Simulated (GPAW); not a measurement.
# FeGe (P6/mmm): the Ge K absorption edge, part 3 of 4

Wanted: the Ge K-edge spectrum of FeGe (P6/mmm), site by site, with its photon-energy scale.

GPAW 26.7.0; X-ray absorption from dipole matrix elements to empty bands, plane-wave PAW LDA.

So far. Step 4 (Spectrum without a core hole, Ge atom 3): Main maxima below 30 eV (height): 2.8 eV (1.50), 8.2 eV (0.71), 15.4 eV (1.27) and 29.4 eV (0.76). 

## Step 6: Spectrum with XCH, Ge atom 1

The holes are 6.5 Å apart. In GPAW the data set carries the hole's charge, so charge=0 means a charged cell and charge=-1 a neutral one. The excited electron is kept in the cell, where it fills the lowest empty states and screens the hole. After the field has converged, empty bands are computed with the density fixed and the dipole matrix elements are summed.

xas.py

```python
import numpy as np
from ase import Atoms
from ase.parallel import parprint, paropen
from gpaw import GPAW, PW, FermiDirac, Mixer, MixerDif, setup_paths
from gpaw.test import gen
setup_paths.insert(0, '.')
gen('Ge', name='fch1s', xcname='LDA', corehole=(1, 0, 1), write_xml=True)
from gpaw.mpi import world
world.barrier()

atoms = Atoms('Ge9Fe9',
    cell=[[-2.49880117, 4.32805058, 4.11576135],
     [-2.49880117, -4.32805058, 4.11576135],
     [4.99760234, 0, 4.11576135]],
    scaled_positions=[[0.16666667, 0.83333333, 0.5],
     [0.5, 0.16666667, 0.83333333],
     [0.83333333, 0.5, 0.16666667],
     [0.5, 0.83333333, 0.16666667],
     [0.83333333, 0.16666667, 0.5],
     [0.16666667, 0.5, 0.83333333],
     [0, 0, 0],
     [0.33333333, 0.33333333, 0.33333333],
     [0.66666667, 0.66666667, 0.66666667],
     [0.33333333, 0.83333333, 0.83333333],
     [0.66666667, 0.16666667, 0.16666667],
     [0, 0.5, 0.5],
     [0.16666667, 0.66666667, 0.16666667],
     [0.5, 0, 0.5],
     [0.83333333, 0.33333333, 0.83333333],
     [0.83333333, 0.83333333, 0.33333333],
     [0.16666667, 0.16666667, 0.66666667],
     [0.5, 0.5, 0]],
    magmoms=[0.0, 0.0, 0.0, 0.0, 0.0, 0.0, 0.0, 0.0, 0.0, 4.0, 4.0, 4.0, 4.0, 4.0, 4.0, 4.0, 4.0, 4.0],
    pbc=True)
atoms.calc = calc = GPAW(legacy_gpaw=True, mode=PW(430, force_complex_dtype=True), xc='LDA', setups={0: 'fch1s'},
    kpts={'size': (3, 3, 3), 'gamma': True}, occupations=FermiDirac(0.1),
    charge=-1, mixer=MixerDif(0.05, 8, 50), maxiter=150,
    convergence={'density': 0.0001, 'eigenstates': 1e-6}, txt='scf.txt')
energy = atoms.get_potential_energy() + calc.get_reference_energy()
ef = calc.get_fermi_level()
out = dict(energy=energy, fermi=ef, forces=atoms.get_forces().tolist(), magmoms=atoms.get_magnetic_moments().tolist())
parprint(f'all-electron energy {energy:.4f} eV, Fermi level {ef:.4f} eV')
ev = np.array([[calc.get_eigenvalues(k, s) for k in range(len(calc.get_ibz_k_points()))] for s in range(calc.get_number_of_spins())])
out['homo'], out['lumo'], out['counts'] = ev[ev < ef].max(), ev[ev > ef].min(), sorted(set((ev < ef).sum((0, 2)).tolist()))
out['filled'] = (ev[:, 0] < ef).sum(1).tolist()

from ase.units import Ha
from gpaw.xas import dipole_matrix_elements
nb = int(calc.get_number_of_electrons() / 2) + 206
top, nb = nb, nb + 8 + nb // 12
nscf = calc.fixed_density(kpts={'size': (3, 3, 3), 'gamma': True}, nbands=nb,
    convergence={'bands': top, 'eigenstates': 5e-3}, maxiter=60, txt='nscf.txt')
cell = atoms.cell.array
ops = [cell.T @ U.T @ np.linalg.inv(cell.T) for U in nscf.wfs.kd.symmetry.op_scc]
E = np.arange(-6, 34, 0.1)
fwhm = np.interp(E, [4, 25], [1.96, 3.5])
Y, X, zero, highest = 0, 0, 1e9, 1e9
for spin in range(nscf.get_number_of_spins()):
    wfs = nscf.wfs
    mine = wfs.bd.get_slice()  # this rank's bands
    A = dipole_matrix_elements(wfs.setups[0])
    eps = np.zeros((wfs.kd.nibzkpts, nb))
    d = np.zeros((3, A.shape[1], wfs.kd.nibzkpts, nb), complex)
    for kpt in wfs.kpt_u:
        if kpt.s == spin and 0 in kpt.P_ani:
            eps[kpt.k, mine] = kpt.eps_n * Ha
            d[:, :, kpt.k, mine] = (kpt.weight * wfs.nspins / 2) ** 0.5 * np.inner(A, kpt.P_ani[0])
    world.sum(eps)
    world.sum(d)
    T = np.einsum('amkn,bmkn->abkn', d, d.conj()).real
    T = sum(np.einsum('ai,ijkn,bj->abkn', R, T, R) for R in ops) / len(ops)
    empty = eps > ef
    zero, highest = min(zero, eps[empty].min()), min(highest, eps[:, top - 1].min())
    lines = [(eps, T, empty)] if spin == 0 else lines + [(eps, T, empty)]
for eps, T, empty in lines:
    f = np.einsum('aakn->akn', T).reshape(3, -1)
    x = eps.ravel() - zero
    w = np.interp(x, E, fwhm) / 2.35482
    g = np.exp(-0.5 * ((E[:, None] - x) / w) ** 2) / (w * (2 * np.pi) ** 0.5)
    Y = Y + (f * empty.ravel()) @ g.T
    X = X + (f * ~empty.ravel()) @ g.T
out.update(E=E.round(2).tolist(), xas=Y.tolist(), xes=X.tolist(), zero=zero, valid=highest - zero, nk=len(eps), nb=nb)
for i in range(0, len(E), 10):
    parprint(f'{E[i]:7.2f}', *(f'{v:10.3e}' for v in Y[:, i]))
import json
with paropen('out.json', 'w') as f:
    json.dump(out, f)
```

The run is started by

```sh
$ OMP_NUM_THREADS=1 mpirun -n 4 gpaw python xas.py
```

Numbers of over 12 decimals in the logs are rounded to 6 here.

The log of the run:

```text
Input parameters:
  charge: -1
  convergence: {density: 0.0001,
                eigenstates: 1e-06}
  kpts: {gamma: True,
         size: (3, 3, 3)}
  maxiter: 150
  mixer: {backend: pulay,
          beta: 0.05,
          method: difference,
          nmaxold: 8,
          weight: 50}
  mode: {ecut: 430.0,
         force_complex_dtype: True,
         name: pw}
  occupations: {fixmagmom: False,
                name: fermi-dirac,
                width: 0.1}
  setups: {0: fch1s}

Initialize ...

[... PAW data sets ...]

Reference energy: -813055.426623  # eV

Spin-polarized calculation.
Initial magnetic moment: 36.000000

[... convergence settings ...]
Symmetries present (total): 2
  [... symmetry matrices ...]

27 k-points: 3 x 3 x 3 Monkhorst-Pack grid
10 k-points in the irreducible part of the Brillouin zone
       k-points in crystal coordinates                weights
   0:     0.00000000    0.00000000    0.00000000          1/27
   1:     0.00000000    0.00000000    0.33333333          2/27
   2:     0.33333333   -0.33333333    0.00000000          2/27
   3:     0.33333333   -0.33333333    0.33333333          4/27
   4:     0.33333333    0.00000000   -0.33333333          4/27
   5:     0.33333333    0.00000000    0.00000000          4/27
   6:     0.33333333    0.00000000    0.33333333          4/27
   7:     0.33333333    0.33333333   -0.33333333          2/27
   8:     0.33333333    0.33333333    0.00000000          2/27
   9:     0.33333333    0.33333333    0.33333333          2/27

Wave functions: Plane wave expansion
  Cutoff energy: 430.000 eV
  Number of coefficients (min, max): 5398, 5431
  Pulay-stress correction: 0.000000 eV/Ang^3 (de/decut=0.000000)
  Using FFTW library
  Wavefunction extrapolation:
    Improved wavefunction reuse through dual PAW basis

Occupation numbers: Fermi-Dirac:
  width: 0.1000  # eV

Eigensolver
   Davidson(niter=2)

Densities:
  Coarse grid: 32*32*32 grid
  Fine grid: 64*64*64 grid
  Total Charge: 0.000000

Density mixing:
  Method: difference
  Backend: pulay
  Linear mixing parameter: 0.05
  old densities: 8
  Width of damping distribution: 1.1
  Damping of long wavelength oscillations: 50

[... Hamiltonian set-up ...]
Number of atoms: 18
Number of atomic orbitals: 117
Number of bands in calculation: 91
Number of valence electrons: 109
Bands to converge: occupied

... initialized

Initializing position-dependent things.

Density initialized from atomic densities
Creating initial wave functions:
  91 bands from LCAO basis set

                   Fe
         Fe    Ge
                 Ge
          Ge     Fe   Ge

        Ge   Fe    FGe
             Ge      Fe
         Fe    Ge
           Fe    Fe

               Ge

Atomic positions and initial magnetic moments

Positions:
   0 Ge     0.000000   -2.885367    6.173642    ( 0.0000,  0.0000,  0.0000)
   1 Ge     2.498801    1.442684    6.173642    ( 0.0000,  0.0000,  0.0000)
   2 Ge    -2.498801    1.442684    6.173642    ( 0.0000,  0.0000,  0.0000)
   3 Ge    -2.498801   -1.442684    6.173642    ( 0.0000,  0.0000,  0.0000)
   4 Ge     0.000000    2.885367    6.173642    ( 0.0000,  0.0000,  0.0000)
   5 Ge     2.498801   -1.442684    6.173642    ( 0.0000,  0.0000,  0.0000)
   6 Ge     0.000000    0.000000    0.000000    ( 0.0000,  0.0000,  0.0000)
[...]
15 Fe    -2.498801    0.000000    8.231523    ( 0.0000,  0.0000,  4.0000)
  16 Fe     2.498801    0.000000    4.115761    ( 0.0000,  0.0000,  4.0000)
  17 Fe    -2.498801    0.000000    4.115761    ( 0.0000,  0.0000,  4.0000)

Unit cell:
           periodic     x           y           z      points  spacing
  1. axis:    yes   -2.498801    4.328051    4.115761    32     0.2002
  2. axis:    yes   -2.498801   -4.328051    4.115761    32     0.2002
  3. axis:    yes    4.997602    0.000000    4.115761    32     0.2002

  Lengths:   6.474220   6.474220   6.474220
[...]
Total magnetic moment: (0.000000, 0.000000, 11.433385)
Local magnetic moments:
   0 Ge ( 0.000000,  0.000000, -0.043103)
   1 Ge ( 0.000000,  0.000000, -0.030211)
   2 Ge ( 0.000000,  0.000000, -0.030211)
   3 Ge ( 0.000000,  0.000000, -0.031585)
   4 Ge ( 0.000000,  0.000000, -0.031581)
   5 Ge ( 0.000000,  0.000000, -0.031585)
   6 Ge ( 0.000000,  0.000000, -0.043433)
   7 Ge ( 0.000000,  0.000000, -0.043434)
   8 Ge ( 0.000000,  0.000000, -0.043434)
   9 Fe ( 0.000000,  0.000000,  1.315072)
  10 Fe ( 0.000000,  0.000000,  1.334692)
  11 Fe ( 0.000000,  0.000000,  1.314643)
  12 Fe ( 0.000000,  0.000000,  1.315072)
  13 Fe ( 0.000000,  0.000000,  1.314643)
  14 Fe ( 0.000000,  0.000000,  1.334692)
  15 Fe ( 0.000000,  0.000000,  1.314404)
  16 Fe ( 0.000000,  0.000000,  1.314404)
  17 Fe ( 0.000000,  0.000000,  1.335073)

Energy contributions relative to reference atoms: (reference = -813055.426623)

Kinetic:       +136.173191
Potential:     -118.693628
External:        +0.000000
XC:            -201.037325
Entropy (-ST):   -0.555161
Local:           +1.133605
SIC:             +0.000000
--------------------------
Free energy:   -182.979320
Extrapolated:  -182.701739

Spin contamination: 1.853929 electrons
Showing only first 2 kpts
                      Up                     Down
 Kpt  Band  Eigenvalues  Occupancy  Eigenvalues  Occupancy
  0    52      7.75408    0.99997      8.95857    0.15620
  0    53      7.75774    0.99997      8.96072    0.15339
  0    54      7.76369    0.99997      9.11285    0.03807
  0    55      7.80846    0.99995      9.20881    0.01493

  1    52      7.72973    0.99998      9.04692    0.07107
  1    53      7.74571    0.99997      9.07747    0.05336
  1    54      7.81045    0.99994      9.13346    0.03120
  1    55      7.90484    0.99986      9.19982    0.01631

Fermi level: 8.78989

No gap
No difference between direct/indirect transitions

Forces in eV/Ang:
  0 Ge    0.00000    0.00008    0.00000
  1 Ge    0.00002    0.00006    0.00256
  2 Ge   -0.00002    0.00006   -0.00256
  3 Ge   -0.18596    0.10734   -0.00026
  4 Ge    0.00000   -0.21459    0.00000
  5 Ge    0.18596    0.10734    0.00026
  6 Ge    0.00000   -0.07786    0.00000
[...]
15 Fe    0.01902    0.03742    0.07406
 16 Fe   -0.01902    0.03742   -0.07406
 17 Fe    0.00000   -0.01463    0.00000
Scalar-relativistic atomic LDA calculation for Ge (Germanium, Z=32)
Core hole in 1s state (1s occupation: 1.0)
600 radial gridpoints.
|------------------------------------------------|
|------------------------------------------------|
[... the atom generator's iteration count ...]

Energy contributions:
-------------------------
Kinetic:    +1710.844898
XC:           -67.597811
Potential:  -3329.726068
-------------------------
Total:      -1686.478981

state      eigenvalue         ekin         rmax
-----------------------------------------------
1s^1.0 :  -416.103699   523.355709        0.031
2s^2.0 :   -53.782400   103.896801        0.173
2p^6.0 :   -48.117020   102.755257        0.137
3s^2.0 :    -7.160435    24.110857        0.528
3p^6.0 :    -5.251718    22.074494        0.522
3d^10.0:    -1.883494    17.161147        0.474
4s^2.0 :    -0.854104     3.249899        1.605
4p^2.0 :    -0.499182     2.192049        1.892
-----------------------------------------------
(units: Bohr and Hartree)

Generating PAW setup
Kinetic energy of the core from tauc = 1717.033517
Cutoffs:
rc(s)=1.900
rc(p)=1.900
rc(d)=1.900
rc(vbar)=1.710
rc(comp)=1.900
rc(nct)=1.900

Kinetic energy of the core states: 1699.961004
Charge: 1.0
Core electrons: 27.0
Valence electrons: 4.0
Pseudo-core charge: 1.602677
Shape function alpha=2.770
Pseudo-electron charge 5.996832
state    eigenvalue         norm
--------------------------------
4s(2) :    -0.854104     1.171742
*s    :     0.145896
4p(2) :    -0.499182     1.025335
*p    :     0.500818
*d    :     0.000000
--------------------------------

Diagonalizing with gridspacing h=0.050

state   all-electron     PAW
-------------------------------
4s:      -0.854104    -0.854489
4p:      -0.499182    -0.499521
*d:                   -0.122195
*f:                   -0.020524
-------------------------------
all-electron energy -813238.1284 eV, Fermi level 8.7899 eV
  -6.00  1.205e-19  1.205e-19  4.365e-20
  -5.00  4.054e-16  4.053e-16  1.335e-16
  -4.00  3.329e-13  3.329e-13  1.004e-13
  -3.00  6.753e-11  6.753e-11  1.903e-11
  -2.00  3.463e-09  3.464e-09  9.525e-10
  -1.00  4.769e-08  4.769e-08  1.369e-08
  -0.00  2.073e-07  2.073e-07  6.627e-08
[...]
31.00  2.227e-07  2.227e-07  2.164e-07
  32.00  2.115e-07  2.115e-07  2.052e-07
  33.00  1.998e-07  1.998e-07  1.936e-07
[key lines of the parts left out:]
Converged after 25 iterations.
Dipole moment: (-0.000000, -0.185746, 0.000000) |e|*Ang
```

It took 2.6 min on 4 MPI ranks of Intel Xeon 6975P-C (Granite Rapids), shared host; peak memory 0.57 GiB; 10 min of CPU time.

The Ge K spectrum, Ge atom 1, excited-electron core hole (neutral cell) (energy from the lowest empty level; intensity scaled to a mean of 1 over the first 20 eV; polarised curves are means over the symmetry-equivalent atoms):

```csv
E (eV),isotropic,ε ⊥ c,ε ∥ c
-2.0,0.01,0.01,0.00
-1.0,0.13,0.17,0.05
0.0,0.57,0.74,0.24
1.0,1.13,1.44,0.52
2.0,1.56,1.95,0.78
3.0,1.84,2.27,0.96
4.0,1.61,1.93,0.98
5.0,1.00,1.09,0.82
6.0,0.65,0.57,0.81
7.0,0.60,0.34,1.13
8.0,0.85,0.46,1.61
9.0,1.10,0.77,1.76
10.0,1.16,0.96,1.58
11.0,1.04,0.90,1.32
12.0,0.89,0.78,1.12
13.0,0.85,0.77,1.03
14.0,0.84,0.79,0.92
15.0,0.81,0.79,0.85
16.0,0.84,0.83,0.85
17.0,0.86,0.88,0.82
18.0,0.81,0.85,0.72
19.0,0.77,0.83,0.66
20.0,0.79,0.85,0.68
21.0,0.81,0.85,0.72
22.0,0.81,0.85,0.72
23.0,0.79,0.83,0.69
24.0,0.75,0.79,0.68
25.0,0.71,0.72,0.68
26.0,0.68,0.69,0.67
27.0,0.67,0.68,0.65
28.0,0.69,0.71,0.67
29.0,0.75,0.76,0.72
30.0,0.79,0.80,0.77
31.0,0.78,0.79,0.77
```

Main maxima below 30 eV (height): 3.2 eV (1.85), 9.8 eV (1.17) and 16.8 eV (0.86). 

## Step 7: Spectrum with XCH, Ge atom 3

The holes are 6.5 Å apart. The excited electron is kept in the cell, where it fills the lowest empty states and screens the hole. After the field has converged, empty bands are computed with the density fixed and the dipole matrix elements are summed.

Edit xas.py of step 6 so:

```diff
@@ -34,3 +34,3 @@
     pbc=True)
-atoms.calc = calc = GPAW(legacy_gpaw=True, mode=PW(430, force_complex_dtype=True), xc='LDA', setups={0: 'fch1s'},
+atoms.calc = calc = GPAW(legacy_gpaw=True, mode=PW(430, force_complex_dtype=True), xc='LDA', setups={6: 'fch1s'},
     kpts={'size': (3, 3, 3), 'gamma': True}, occupations=FermiDirac(0.1),
@@ -60,3 +60,3 @@
     mine = wfs.bd.get_slice()  # this rank's bands
-    A = dipole_matrix_elements(wfs.setups[0])
+    A = dipole_matrix_elements(wfs.setups[6])
     eps = np.zeros((wfs.kd.nibzkpts, nb))
@@ -64,5 +64,5 @@
     for kpt in wfs.kpt_u:
-        if kpt.s == spin and 0 in kpt.P_ani:
+        if kpt.s == spin and 6 in kpt.P_ani:
             eps[kpt.k, mine] = kpt.eps_n * Ha
-            d[:, :, kpt.k, mine] = (kpt.weight * wfs.nspins / 2) ** 0.5 * np.inner(A, kpt.P_ani[0])
+            d[:, :, kpt.k, mine] = (kpt.weight * wfs.nspins / 2) ** 0.5 * np.inner(A, kpt.P_ani[6])
     world.sum(eps)
```

The log of the run:

```text
Input parameters:
  charge: -1
  convergence: {density: 0.0001,
                eigenstates: 1e-06}
  kpts: {gamma: True,
         size: (3, 3, 3)}
  maxiter: 150
  mixer: {backend: pulay,
          beta: 0.05,
          method: difference,
          nmaxold: 8,
          weight: 50}
  mode: {ecut: 430.0,
         force_complex_dtype: True,
         name: pw}
  occupations: {fixmagmom: False,
[...]
4s:      -0.854104    -0.854489
4p:      -0.499182    -0.499521
*d:                   -0.122195
*f:                   -0.020524
-------------------------------
all-electron energy -813238.1287 eV, Fermi level 8.7340 eV
  -6.00  1.741e-20  1.746e-20  1.864e-19
  -5.00  6.323e-17  6.341e-17  6.458e-16
  -4.00  5.870e-14  5.886e-14  5.519e-13
  -3.00  1.421e-11  1.424e-11  1.194e-10
[...]
32.00  1.860e-07  1.860e-07  2.259e-07
  33.00  1.773e-07  1.773e-07  1.825e-07
[key lines of the parts left out:]
Converged after 63 iterations.
Dipole moment: (-0.000000, 0.000000, -0.000000) |e|*Ang
Free energy:   -182.980496
Fermi level: 8.73402
```

Elapsed: 3.9 min, on 4 MPI ranks; peak memory 0.56 GiB.

The Ge K spectrum, Ge atom 3, excited-electron core hole (neutral cell) (energy from the lowest empty level; intensity scaled to a mean of 1 over the first 20 eV; polarised curves are means over the symmetry-equivalent atoms):

```csv
E (eV),isotropic,ε ⊥ c,ε ∥ c
-2.0,0.01,0.00,0.02
-1.0,0.16,0.06,0.37
0.0,0.78,0.34,1.67
1.0,1.37,0.77,2.55
2.0,1.41,1.12,1.99
3.0,1.35,1.44,1.18
4.0,1.16,1.39,0.68
5.0,0.73,0.89,0.40
6.0,0.57,0.69,0.34
7.0,0.69,0.79,0.48
8.0,0.76,0.84,0.61
9.0,0.83,0.92,0.64
10.0,0.97,1.11,0.69
11.0,1.08,1.24,0.76
12.0,1.09,1.25,0.76
13.0,1.14,1.31,0.80
14.0,1.18,1.33,0.89
15.0,1.13,1.20,1.00
16.0,1.08,1.03,1.18
17.0,1.00,0.88,1.23
18.0,0.85,0.75,1.04
19.0,0.74,0.69,0.84
20.0,0.74,0.72,0.76
21.0,0.77,0.78,0.73
22.0,0.76,0.79,0.72
23.0,0.72,0.72,0.71
24.0,0.66,0.64,0.71
25.0,0.64,0.61,0.69
26.0,0.64,0.63,0.64
27.0,0.64,0.65,0.64
28.0,0.66,0.63,0.73
29.0,0.70,0.62,0.86
30.0,0.74,0.63,0.94
31.0,0.75,0.66,0.92
```

Main maxima below 30 eV (height): 1.6 eV (1.43), 14.0 eV (1.18) and 21.4 eV (0.77). 

## Step 8: Reference energy of the cell

The cell and mesh change for the next run, so it gets a reference energy of its own.

scf.py

```python
import numpy as np
from ase import Atoms
from ase.parallel import parprint, paropen
from gpaw import GPAW, PW, FermiDirac, Mixer, MixerDif, setup_paths
from gpaw.test import gen
setup_paths.insert(0, '.')
gen('Ge', name='nch1s', xcname='LDA', corehole=(1, 0, 0), write_xml=True)
from gpaw.mpi import world
world.barrier()

atoms = Atoms('Ge3Fe3',
    cell=[[0, 0, -4.11576135],
     [2.49880117, -4.32805058, 0],
     [-2.49880117, -4.32805058, 0]],
    scaled_positions=[[0.5, 0.33333333, 0.33333333],
     [0.5, 0.66666667, 0.66666667],
     [0, 0, 0],
     [0, 0.5, 0],
     [0, 0, 0.5],
     [0, 0.5, 0.5]],
    magmoms=[0.0, 0.0, 0.0, 4.0, 4.0, 4.0],
    pbc=True)
atoms.calc = calc = GPAW(legacy_gpaw=True, mode=PW(430, force_complex_dtype=True), xc='LDA', setups={0: 'nch1s'},
    kpts={'size': (4, 4, 4), 'gamma': True}, occupations=FermiDirac(0.1),
    charge=0, mixer=MixerDif(0.05, 8, 50), maxiter=150,
    convergence={'density': 0.0001, 'eigenstates': 1e-6}, txt='scf.txt')
energy = atoms.get_potential_energy() + calc.get_reference_energy()
ef = calc.get_fermi_level()
out = dict(energy=energy, fermi=ef, forces=atoms.get_forces().tolist(), magmoms=atoms.get_magnetic_moments().tolist())
parprint(f'all-electron energy {energy:.4f} eV, Fermi level {ef:.4f} eV')
ev = np.array([[calc.get_eigenvalues(k, s) for k in range(len(calc.get_ibz_k_points()))] for s in range(calc.get_number_of_spins())])
out['homo'], out['lumo'], out['counts'] = ev[ev < ef].max(), ev[ev > ef].min(), sorted(set((ev < ef).sum((0, 2)).tolist()))
out['filled'] = (ev[:, 0] < ef).sum(1).tolist()
import json
with paropen('out.json', 'w') as f:
    json.dump(out, f)
```

The run is started by

```sh
$ OMP_NUM_THREADS=1 mpirun -n 4 gpaw python scf.py
```

The log of the run:

```text
Input parameters:
  convergence: {density: 0.0001,
                eigenstates: 1e-06}
  kpts: {gamma: True,
         size: (4, 4, 4)}
  maxiter: 150
  mixer: {backend: pulay,
          beta: 0.05,
          method: difference,
          nmaxold: 8,
          weight: 50}
  mode: {ecut: 430.0,
         force_complex_dtype: True,
         name: pw}
  occupations: {fixmagmom: False,
                name: fermi-dirac,
[...]
4s(2) :    -0.438785     1.111852
*s    :     0.561215
4p(2) :    -0.148734     1.010717
*p    :     0.851266
*d    :     0.000000
--------------------------------

Diagonalizing with gridspacing h=0.050

state   all-electron     PAW
-------------------------------
4s:      -0.438785    -0.439067
4p:      -0.148734    -0.148919
*d:                    0.033272
*f:                    0.068661
-------------------------------
all-electron energy -274774.0239 eV, Fermi level 8.6987 eV
[key lines of the parts left out:]
Converged after 25 iterations.
Dipole moment: (0.000000, -0.000000, -0.000000) |e|*Ang
Free energy:    -46.852883
Fermi level: 8.69874
```

It took 15 s on 4 MPI ranks; peak memory 0.25 GiB; 60 s of CPU time.

(Continued in part 4 of 4.)

[Banner, clock and machine lines of the logs are left out without a mark of their own.]

[Logs are printed without paths, hosts, clocks, repeated set-up lines and the standing remarks that a program may print on its own settings, such as how far it seeks lower states.]

[Hosts, paths, dates, database ids (printed as entryN), source tags and the programs' standing remarks are cut or masked in the printed files.]

[Lists of maxima count a maximum above −3 eV only where it reaches 4 % of the highest in the window and stands out from its surroundings by 2 % of it (1.5 % where it reaches 55 %); shoulders and weaker maxima are passed over, and of the rest the first, up to two pre-edge ones and the few strongest are named.]
